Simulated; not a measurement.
# λ, α²F and ρ(T) of AgRh in the L11 ordering, part 2 of 5

Each step names its level of theory.

So far. Step 2 (Rough relaxation): The largest force is now zero by symmetry and the largest stress component 0.28 GPa.

The structure was built from a prototype and need not be the compound's stable phase.

## Step 3: Relaxing cell and atoms

Level of this step: DFT LDA, scalar-relativistic, plane waves, PAW.

The structure is brought to rest under this functional.

File input.yaml:

```yaml
crystal:
  lattice:
    - [3.9038828074, 1.9827519286, 1.9827519286]
    - [1.9827519286, 3.9038828074, 1.9827519286]
    - [1.9827519286, 1.9827519286, 3.9038828074]
  atoms:
    - { symbol: Ag, position: [0.0, 0.0, 0.0] }
    - { symbol: Rh, position: [0.5, 0.5, 0.5] }
kpoints:
  mp_grid: { grid: [12, 12, 12] }
hamiltonian:
  xc: lda
scf:
  occupations: { method: gaussian, width: 0.1 }
output:
  forces: true
  stress: true
  eigenvalues: true
  write_density: true
  write_potential: true
  elf: true
  volumetric_format: npy
relax:
  adjacent_minimum: "off"
  f_tol: 0.005
  max_steps: 80
  cell: { stress_tol: 0.05 }
```

On the command line:

```sh
dft run input.yaml --threads 4 --pin off --max-ram 8192MiB --backend cpu --events-out ev --progress --plain --runs-dir out
```

Numbers of over 12 decimals in the logs are rounded to 6 here.

The program printed:

```text
[the first part of the log is left out]
  E_xc         = -405.249221
  E_vxc        = -514.015269  (∫ρ·V_xc dr)
  E_paw        = -7234.116305  (= ΣΔE_a)
  E_vpaw       = -687.050721  (= ΣTr[D̂ρ^β])
  E_aug_tail   = 0.000992  (compensation charges beyond the density's cutoff)
  E_ewald      = -5529.131434
  E_core_change = 1.347290  (= ΣΔE_core)
  E_smearing   = -0.013911  (= −TS)
  E_closure    = 0.000000  (closes the sum)
  Σ components = -13736.298408   (vs F -13736.298408, Δ=0.00e0)
[...]
--- Stress (GPa, compression-positive) ---
        0.000153       0.000683       0.000683
        0.000683       0.000153       0.000683
        0.000683       0.000683       0.000153
  P = ⅓ Tr σ = 0.0002 GPa (0.002 kbar)
--- Band table (eV; the first three rows and the last of 189) ---
[...]
--- Relaxed structure (4 steps of the walk, 4 accepted, 1 SCFs on fresh bases) ---
[...]
cell:  # Å, volume = 29.0357 Å³
    - [3.912278, 1.995553, 1.995553]
    - [1.995553, 3.912278, 1.995553]
    - [1.995553, 1.995553, 3.912278]
  atoms:
    - { symbol: Ag, position: [0, 0, 0] }
    - { symbol: Rh, position: [0.500000, 0.500000, 0.5] }
```

Run time: 7.1 s. Hardware: 4 threads of Arm Neoverse V2, shared host; peak memory 0.41 GiB; 27 s of CPU time.

Relaxation path:

```csv
step,energy less that of the first step (eV),largest force component (eV/Å),pressure (GPa),volume (Å³)
1,0.0000,0.0000,-0.16,29.04
2,-0.0006,0.0000,0.13,29.02
3,-0.0005,0.0000,-0.13,29.05
4,-0.0006,0.0000,0.00,29.04
5,-0.0006,0.0000,0.00,29.04
```

The log counts 1 steps on a newly chosen plane-wave basis, not all of them marked here; energy and pressure can jump at such steps.

```csv
"conventional cell, symmetrised",before,after,change
a (Å),2.717,2.711,-0.2 %
b (Å),2.717,2.711,-0.2 %
c (Å),13.630,13.689,+0.4 %
volume (Å³/atom),14.52,14.52,-0.0 %
```

The relaxed structure:

```
Ag Rh
1.0
     3.91228    1.99555    1.99555
     1.99555    3.91228    1.99555
     1.99555    1.99555    3.91228
Ag Rh
1 1
Direct
  0.00000 0.00000 0.00000
  0.50000 0.50000 0.50000
```

This step gave:

```yaml
pressure: 1.53e-4 GPa
```

Valence density in the ac plane of the conventional cell at fractional y = 0.333, with atoms of Ag and Rh within 0.2 Å of it. It is the smooth field of the valence electrons, not physical close to the nuclei.

Ten steps, logarithmic in the rise over the least value, from '_' (0 e/Å³) to '@' (16 e/Å³), each cell a mean:
```
--========--::::....______....::
................................
......__....::--==++****++++==::
--::....::--++**%%%%@@@@@@%%##++
--::......::==**##%%%%%%%%##**++
....____......::--========--::::
..::::::::::..........__........
--==++++++==--::....______..::::
--========--::::..________....::
..............________________..
::::::::::::....____________....
--==++++====--::............::--
--========--::::............::::
................................
....____....::--==++******++==::
--::......--++##%%@@@@@@@@%%##++
--::......::==**##%%@@@@@@%%**++
....______....::--========--::..
..::::::::::....................
--==++++====--::............::::
--========----::....____......::
....::::......________________..
..::::::::::....______________..
--==++++====--::....______..::::
```
Columns run along a (2.7 Å), rows up along c (13.7 Å), edges of the conventional cell, whose origin can differ from the input's. Atoms in or near the plane, at fractional coordinates: Ag at (0.67, 0.33), Rh at (0.67, 0.83).

Electrostatic potential energy in the ac plane of the conventional cell at fractional y = 0.333, with atoms of Ag and Rh within 0.2 Å of it. With pseudopotentials it is smooth inside the atoms' cores, unlike the true potential.

Values in eV, 24 rows by 16 columns, each cell a mean:
```
 10   6   4   4   5   9  13  18  20  21  22  22  21  20  18  14
 20  20  19  19  19  20  21  21  21  21  20  20  20  21  21  21
 18  21  22  22  21  19  15   8  -2  -9 -14 -15 -11  -5   5  13
  5  16  20  20  18  10  -7 -30 -38 -39 -39 -39 -39 -39 -35 -14
  9  17  20  20  19  13  -1 -21 -34 -38 -39 -39 -39 -35 -27  -7
 20  21  22  22  22  21  19  15  11   6   2   2   4   9  14  18
 19  17  16  16  16  18  19  20  21  21  22  22  22  21  21  20
  7   3   0   0   2   6  11  16  19  21  22  22  21  20  18  13
 10   6   4   4   5   9  13  17  20  21  22  22  22  21  19  15
 20  19  18  18  19  20  21  22  23  23  23  23  23  23  22  21
 18  16  15  14  16  18  20  21  22  23  23  23  23  23  21  20
  4  -3  -8  -9  -5   3  11  16  19  21  22  22  21  20  17  12
  8   2  -1  -2   1   7  13  18  20  21  22  22  22  20  18  14
 20  19  19  19  19  20  20  21  21  21  21  21  21  21  21  21
 18  21  22  22  21  19  16  10   5   1  -2  -2   0   3   8  14
  7  16  20  20  18  11   0  -8 -15 -20 -23 -23 -21 -17 -11  -3
 10  17  20  20  19  13   4  -5 -12 -16 -19 -20 -18 -13  -7   1
 20  21  22  22  22  21  19  16  12   9   7   7   8  11  15  18
 18  17  15  15  16  18  19  20  21  22  22  22  22  22  21  20
  5  -2  -7  -8  -5   2   9  15  19  21  22  22  21  20  18  13
  9   3  -1  -2   1   6  12  17  20  22  22  22  22  21  19  15
 20  19  18  18  19  20  21  22  23  23  23  23  23  23  22  21
 18  16  15  15  16  18  20  21  22  23  23  23  23  22  21  20
  7   3   0   0   2   6  11  16  20  21  22  22  21  20  17  12
```
Columns run along a (2.7 Å; values clipped at the 3rd and 97th percentile), rows up along c (13.7 Å), edges of the conventional cell, whose origin can differ from the input's. Atoms in or near the plane, at fractional coordinates: Ag at (0.67, 0.33), Rh at (0.67, 0.83).

ELF in the ac plane of the conventional cell at fractional y = 0.333, with atoms of Ag and Rh within 0.2 Å of it. It is the smooth field of the valence electrons, not physical close to the nuclei.

Values, 24 rows by 16 columns, each cell a mean:
```
0.27 0.31 0.34 0.34 0.32 0.28 0.24 0.20 0.19 0.20 0.20 0.20 0.20 0.19 0.20 0.23
0.20 0.20 0.20 0.20 0.20 0.20 0.20 0.21 0.21 0.22 0.22 0.22 0.22 0.21 0.21 0.20
0.23 0.22 0.22 0.22 0.22 0.22 0.26 0.33 0.40 0.45 0.47 0.47 0.45 0.41 0.35 0.28
0.31 0.25 0.25 0.25 0.24 0.28 0.41 0.57 0.68 0.73 0.75 0.75 0.74 0.70 0.61 0.46
0.29 0.23 0.24 0.25 0.23 0.26 0.38 0.52 0.63 0.69 0.71 0.71 0.70 0.66 0.56 0.42
0.21 0.21 0.21 0.21 0.21 0.21 0.23 0.26 0.30 0.33 0.35 0.35 0.34 0.31 0.28 0.24
0.20 0.21 0.22 0.23 0.22 0.21 0.20 0.20 0.21 0.21 0.22 0.22 0.21 0.21 0.20 0.20
0.29 0.34 0.37 0.38 0.36 0.32 0.27 0.22 0.19 0.19 0.19 0.19 0.19 0.18 0.20 0.24
0.27 0.31 0.33 0.33 0.32 0.29 0.25 0.21 0.18 0.17 0.17 0.17 0.17 0.17 0.19 0.22
0.20 0.21 0.21 0.21 0.21 0.20 0.19 0.19 0.18 0.17 0.16 0.16 0.17 0.17 0.18 0.19
0.24 0.25 0.26 0.26 0.25 0.23 0.22 0.21 0.21 0.21 0.21 0.20 0.20 0.20 0.21 0.22
0.33 0.38 0.41 0.41 0.38 0.33 0.27 0.23 0.23 0.25 0.26 0.26 0.25 0.23 0.24 0.27
0.30 0.35 0.38 0.38 0.35 0.30 0.25 0.23 0.23 0.25 0.27 0.27 0.25 0.24 0.24 0.26
0.22 0.22 0.23 0.23 0.22 0.21 0.21 0.21 0.21 0.22 0.22 0.22 0.22 0.21 0.21 0.21
0.21 0.19 0.19 0.19 0.19 0.20 0.23 0.28 0.33 0.38 0.41 0.41 0.39 0.35 0.29 0.24
0.30 0.21 0.18 0.18 0.20 0.27 0.37 0.49 0.59 0.68 0.74 0.75 0.70 0.62 0.52 0.41
0.27 0.20 0.18 0.18 0.19 0.24 0.34 0.44 0.53 0.61 0.67 0.68 0.64 0.56 0.47 0.37
0.20 0.20 0.20 0.20 0.20 0.20 0.21 0.23 0.26 0.29 0.31 0.31 0.30 0.27 0.24 0.21
0.23 0.24 0.25 0.26 0.25 0.24 0.23 0.22 0.22 0.23 0.23 0.23 0.23 0.22 0.22 0.22
0.31 0.37 0.41 0.42 0.39 0.34 0.29 0.25 0.24 0.25 0.27 0.27 0.26 0.24 0.23 0.25
0.28 0.33 0.36 0.37 0.35 0.32 0.27 0.24 0.23 0.23 0.24 0.25 0.24 0.23 0.22 0.24
0.21 0.22 0.23 0.23 0.23 0.22 0.21 0.20 0.20 0.19 0.19 0.19 0.19 0.19 0.20 0.21
0.21 0.23 0.23 0.23 0.23 0.21 0.19 0.18 0.17 0.17 0.16 0.16 0.16 0.17 0.18 0.20
0.30 0.35 0.37 0.37 0.35 0.31 0.26 0.21 0.18 0.17 0.18 0.18 0.18 0.18 0.21 0.25
```
Columns run along a (2.7 Å), rows up along c (13.7 Å), edges of the conventional cell, whose origin can differ from the input's. Atoms in or near the plane, at fractional coordinates: Ag at (0.67, 0.33), Rh at (0.67, 0.83).

The largest force is now zero by symmetry and the largest stress component 6.8e-4 GPa.

## Step 4: Tight relaxation

No force is left; the cell is relaxed once more with another smearing and tight thresholds.

File input.yaml:

```yaml
crystal:
  lattice:
    - [3.9122780489, 1.9955526719, 1.9955526719]
    - [1.9955526719, 3.9122780489, 1.9955526719]
    - [1.9955526719, 1.9955526719, 3.9122780489]
  atoms:
    - { symbol: Ag, position: [0.0, 0.0, 0.0] }
    - { symbol: Rh, position: [0.5, 0.5, 0.5] }
kpoints:
  mp_grid: { grid: [12, 12, 12] }
hamiltonian:
  xc: lda
scf:
  occupations: { method: methfessel_paxton, width: 0.2 }
output:
  forces: true
  stress: true
  eigenvalues: true
relax:
  adjacent_minimum: "off"
  f_tol: 0.001
  max_steps: 60
  cell: { stress_tol: 0.01 }
```

The program printed:

```text
[the first part of the log is left out]
  E_xc         = -405.253176
  E_vxc        = -514.020453  (∫ρ·V_xc dr)
  E_paw        = -7234.114058  (= ΣΔE_a)
  E_vpaw       = -687.047386  (= ΣTr[D̂ρ^β])
  E_aug_tail   = 0.000992  (compensation charges beyond the density's cutoff)
  E_ewald      = -5529.415089
  E_core_change = 1.347290  (= ΣΔE_core)
  E_smearing   = -0.003142  (= −TS)
  E_closure    = -0.000000  (closes the sum)
  Σ components = -13736.291278   (vs F -13736.291278, Δ=0.00e0)
[...]
--- Stress (GPa, compression-positive) ---
        0.001229      -0.001533      -0.001533
       -0.001533       0.001229      -0.001533
       -0.001533      -0.001533       0.001229
  P = ⅓ Tr σ = 0.0012 GPa (0.012 kbar)
--- Band table (eV; the first three rows and the last of 189) ---
[...]
--- Relaxed structure (3 steps of the walk, 3 accepted, 1 SCFs on fresh bases) ---
[...]
cell:  # Å, volume = 29.0314 Å³
    - [3.911951, 1.995259, 1.995259]
    - [1.995259, 3.911951, 1.995259]
    - [1.995259, 1.995259, 3.911951]
  atoms:
    - { symbol: Ag, position: [0, 0, 0] }
    - { symbol: Rh, position: [0.5, 0.5, 0.500000] }
```

Elapsed: 5.1 s, on 4 threads; peak memory 0.41 GiB.

Little changed from the start: no atom moved by 0.005 Å and no cell edge by 0.1 %.

Numbers from this step:

```
pressure : 0.001229 GPa
```

The largest force is now zero by symmetry and the largest stress component 0.0015 GPa, small enough for phonons.

## Step 5: Phonons by linear response: q 2×2×2, k 8×8×8

Before any scattering is computed, the phonons show whether the structure is a minimum.

File input.yaml:

```yaml
crystal:
  lattice:
    - [3.9119511706, 1.9952592978, 1.9952592978]
    - [1.9952592978, 3.9119511706, 1.9952592978]
    - [1.9952592978, 1.9952592978, 3.9119511706]
  atoms:
    - { symbol: Ag, position: [0.0, 0.0, 0.0] }
    - { symbol: Rh, position: [0.5, 0.5, 0.5] }
kpoints:
  mp_grid: { grid: [8, 8, 8] }
hamiltonian:
  xc: lda
scf:
  occupations: { method: methfessel_paxton, width: 0.2 }
output:
  eigenvalues: true
phonons:
  method: dfpt
  qmesh: [2, 2, 2]
  temperatures: { t_max: 1000, t_step: 50 }
  qpath:
    path:
      - [[0.0, 0.0, 0.0], [0.5, 0.5, 0.5], [0.81372423, 0.18627577, 0.5]]
      - [[0.5, -0.18627577, 0.18627577], [0.5, 0.0, 0.0], [0.0, 0.0, 0.0], [0.34313788, -0.34313788, 0.0]]
      - [[0.65686212, 0.0, 0.34313788], [0.5, 0.0, 0.5], [0.0, 0.0, 0.0]]
    npoints: 10
```

The program printed:

```text
[...]
Crystal: 2 atoms, lattice volume = 29.031 Å³
Basis set: ecut = 420 eV, 561 PW (Γ), exchange–correlation on 72×72×72 points (8 copies of the dense FFT grid, shifted against one another)
Bands: 22, of which v1, the nominal top of the filled ones, is band 18 counted from 1 (17 counted from 0)
Symmetry: 12 space group operations
k-points: 65 of 512
[...]
SCF iter   1: F=—  HF=-13736.292875 eV  |F-HF|=—  |Δ(HF+E_count)|=         —  Δρ=1.50e-2  dr2=3.82e-2  ethr=1.77e-3  ⟨swp⟩=4.3  Hψ=5282  notcnv=0
[...]
SCF iter  10: F=-13736.282703 eV  HF=-13736.282703 eV  |F-HF|=1.82e-12  |Δ(HF+E_count)|=  1.46e-11  S|Δr|=    0.00e0  Δρ=1.47e-7  dr2=2.94e-12  ethr=1.00e-12  ⟨swp⟩=5.3  Hψ=5980  notcnv=0
SCF 1 converged in 10 iterations: F = -13736.282703 eV  dr2 = 2.94e-12
[...]
SCF iter   1: F=—  HF=-13736.282704 eV  |F-HF|=—  |Δ(HF+E_count)|=         —  Δρ=3.79e-7  dr2=1.71e-11  ethr=1.19e-8  ⟨swp⟩=3.3  Hψ=9762  notcnv=0
eigensolver tolerance schedule: the retry pair's looser diagonalisation over-reported the residual by 250579.86 of it (diagonalisation noise at 23.77 of the residual, at the tolerance the schedule requests for it); recorded, not acted on — ethr = c·dr2/N_el stays at c = 1.0e-1
[...]
SCF iter   2: F=—  HF=-13736.282703 eV  |F-HF|=—  |Δ(HF+E_count)|=   7.42e-7  S|Δr|=    0.00e0  Δρ=1.60e-7  dr2=3.18e-12  ethr=1.00e-12  ⟨swp⟩=3.5  Hψ=6759  notcnv=0
SCF iter   3: F=-13736.282703 eV  HF=-13736.282703 eV  |F-HF|=3.64e-12  |Δ(HF+E_count)|=  1.82e-12  S|Δr|=    0.00e0  Δρ=9.17e-8  dr2=1.00e-12  ethr=1.00e-12  ⟨swp⟩=1.0  Hψ=3120  notcnv=0
SCF 2 converged in 3 iterations: F = -13736.282703 eV  dr2 = 1.00e-12
phonons: the bands overlap, so this run is a metal and interpolates without the dipole-dipole term. If the crystal is really an insulator or semiconductor, its LO-TO splitting is missing
NSCF: frozen V_eff on 65 k-points
WARN: eigensolver did not converge in 5 slots of this pass, the one above among them; of largest residual over every band (k=49): 1 band(s) unlocked (lowest unlocked band 21, counted from 0; max residual 3.03e-4 eV among the unlocked bands, 3.03e-4 eV over every band); of lowest unlocked band (k=11): band 21
[...]
DFPT response loops at q = (0, 0, 0) (fractional): preconditioner auto → Kerker (q_TF=auto, 2.828 Å⁻¹) (partly filled bands, converged f_vac=0.000); β = 1.00, the filter's whole step (`scf.mixing.beta` (0.50) is not read by the response loops under this deck's `scf.mixing.preconditioner`; to damp them name `kerker` or `kerker_dos`, under which they read `scf.mixing.beta`, and type it under 1.00, their step now; both keys bind the ground state too); Broyden in place of MSR1
[...]
SCF converged after 10 iterations
Stability not checked: this state was not tested for a lower state beside it, because cold or Methfessel-Paxton smearing, or corrected tetrahedra, fill the levels in a way that the test cannot read (fill_not_monotonic; see scf.lower_state_search)
Free energy (F): -13736.282703 eV
[...]
Internal energy: -13736.275472 eV  (E = F + TS)
E sigma→0 (E₀):  -13736.280895 eV
Entropy (-TS):   -0.007231 eV (-3.615 meV/atom)
Fermi energy:    20.304201 eV
[...]
--- Band table (eV; the first three rows and the last of 65) ---
  k-point 0: bands = [... 14 lower, 16.7303, 18.5182, 18.5182, 20.3905, 20.5269, 20.5269, 26.6976, 36.3338]
  k-point 1: bands = [... 14 lower, 16.9683, 18.1843, 18.8379, 18.9440, 20.3883, 22.5739, 26.8119, 36.4498]
  k-point 2: bands = [... 14 lower, 16.8800, 17.8535, 18.5803, 19.7654, 20.0515, 24.5511, 27.7367, 33.0408]
  k-point 64: bands = [... 14 lower, 17.0181, 17.4215, 18.1883, 18.1883, 20.1920, 20.1920, 33.1460, 34.2022]
--- Phonons (Γ-DFPT): 2 representative perturbations + reference (Σ response iterations 6) ---
  ASR residual: 1.449e-4 → 0.000e0 eV/Å²; symmetrization residual: 1.163e-5 eV/Å²
  ASR residual per site (eV/Å²): 1.11e-4 1.45e-4
  Γ frequencies (cm⁻¹): 0.00 0.00 0.00 107.15 107.15 240.01
--- Phonons (arbitrary-q DFPT): 4 irreducible q on the 2×2×2 mesh ---
  q = [0.0000, 0.0000, 0.0000] (star 1, of the zone-centre solve; hermiticity 4.47e-6, symmetrization 8.68e-13): -0.00 0.00 0.00 107.15 107.15 240.01
  q = [0.0000, 0.0000, -0.5000] (star 3, 4 solved perturbations in 820 linear systems a pass and spin channel, the states on 260 of 512 k-point pairs; hermiticity 2.60e-7, symmetrization 1.30e-12): 122.14 123.13 135.83 146.12 168.74 236.40
[...]
q = [-0.5000, -0.5000, -0.5000] (star 1, 2 solved perturbations on 150 of 512 k-point pairs; hermiticity 4.57e-13, symmetrization 4.07e-12): 63.95 63.95 74.29 74.29 166.55 168.57
  sum rule: each row above includes the acoustic sum rule's correction from the zone centre's row sums; it moved no ω² by more than (0.66 cm⁻¹)²
  mesh force constants: q→R imaginary residual 1.67e-17; ASR residual 1.449e-4 → 0.000e0 eV/Å²; symmetrization residual 7.105e-15 eV/Å²
  interpolated dispersion: 73 rows × 6 modes
  density of states and harmonic sums: on the 26×26×26 q-mesh, interpolated from the force constants of a 2×2×2 supercell (no non-analytic term)
  largest difference from the sums on the solved wave vectors: F 6.79e-2 eV, S 1.00e-4 and C_V 3.23e-5 eV/K
  zero-point energy: 0.052522 eV/cell   skipped modes (ω ≤ 0): 3   left out of the sums: 2.84e-5 of the cell's modes: C_V's classical limit lies that fraction below 3 k_B per atom; for a crystal, a wire or a layer, F and S can be off by more, and a phonons.interpolated_qmesh denser along its periods is the remedy for the sampling
```

Elapsed: 61 s, on 4 threads; peak memory 0.75 GiB; 3.9 min of CPU time.

Reading the cycles: dr2 is the Hartree energy of the density residual (eV), the measure of convergence; HF is the Harris–Foulkes estimate of the energy, which meets the free energy F at convergence.

Numbers from this step:

- zero point energy: 0.05252 eV/cell
- share of imaginary modes in the plain interpolation between solved wavevectors: 0
- highest frequency, solved or plainly interpolated: 244 cm⁻¹
- Debye temperature (second moment): 278 K

Solved on the 2×2×2 mesh alone; all other wavevectors are interpolated. Phonon branches along the path, in cm⁻¹:

```csv
point,branch 1,branch 2,branch 3,branch 4,branch 5,branch 6
Γ,0,0,0,107,107,240
halfway,35,35,90,97,97,221
T,64,64,74,74,166,169
halfway,90,90,125,136,178,193
H2,103,118,139,180,199,216
jump to H0,103,118,139,180,199,216
halfway,113,115,159,163,175,226
L,122,123,136,146,169,236
halfway,59,87,122,127,178,209
Γ,0,0,0,107,107,240
halfway,45,108,137,140,190,202
S0,104,118,140,182,200,214
jump to S2,104,118,140,182,200,214
halfway,84,106,135,164,196,236
F,75,83,142,144,201,244
halfway,52,64,126,138,174,211
Γ,0,0,0,107,107,240
```

The phonon branches as a text plot (rows in cm⁻¹; labels by their first letter):

```
    239 |*                  **       ****           *****       *
    229 | *                *  **    *    **        *     *    **
    219 |  *        **** **     *  *       *  *** *       *  *
    208 |          *    *         *          *   *         **
    198 |   *     *   ** *       *          *    ** *******
    188 |          ***    *                 ***** **       *
    178 |    *   **   ***       * *              * *        *
    168 |     ***    *   *******           *   **   *
    158 |    *           ***  ***  *          ***
    147 |           *   *   **            *  *   *   ******* *
    137 |        ***   *     *** *  *       * *** * **** ** * *
    127 |   *   * * ***      *  ***      * * *   * *       ***
    117 |        *   ******** **   ***  ***       **         ***
    107 |**    **   *  ****     *  * **** * *       *          **
     97 |  *       ****        * *               *** *        *
     86 |  ** ** **             * * *      *   **   * ***
     76 |    ** **               * *     *    *      *******
     66 |     **                     *    *               * *  *
     56 | *  *                    * *        *             ***
     46 |   *                      *     *  *                **
     36 |  *                        *** *  *                  * *
     25 | *                          *  * *                    *
     15 |*                            *  *                      *
      5 |*                             **
         Γ   T        H|H    L         Γ         S|S   F        Γ
```

Lowest modes at the softest wavevector of the mesh. Modes at q = (0.500, 0.500, 0.500), with each element's share of the kinetic energy:

```
mode  frequency (cm⁻¹)  Ag %  Rh %
   1              63.9     0   100
   2              63.9     0   100
   3              74.3   100     0
   4              74.3   100     0
   5             166.5     0   100
   6             168.6   100     0
```

Displacements in mode 1 (63.9 cm⁻¹), the largest set to 1, in the home cell (x, y, z of the real part, then of the imaginary part):
```
Ag1  0.00  0.00  0.00  0.00  0.00  0.00
Rh2  0.98 -1.00  0.02 -0.04 -0.03  0.07
```

Displacements in mode 6 (168.6 cm⁻¹), the largest set to 1, in the home cell:
```
Ag1 1.00 1.00 1.00
Rh2 0.00 0.00 0.00
```

Among the solved wavevectors the lowest mode, translations apart, is 63.9 cm⁻¹, so these are real on this k mesh.

(Part 2 of 5 ends here.)

[Logs are printed without paths, hosts, clocks, repeated set-up lines and the standing remarks that a program may print on its own settings, such as how far it seeks lower states.]

[Hosts, paths, dates, database ids (printed as entryN), source tags and the programs' standing remarks are cut or masked in the printed files.]
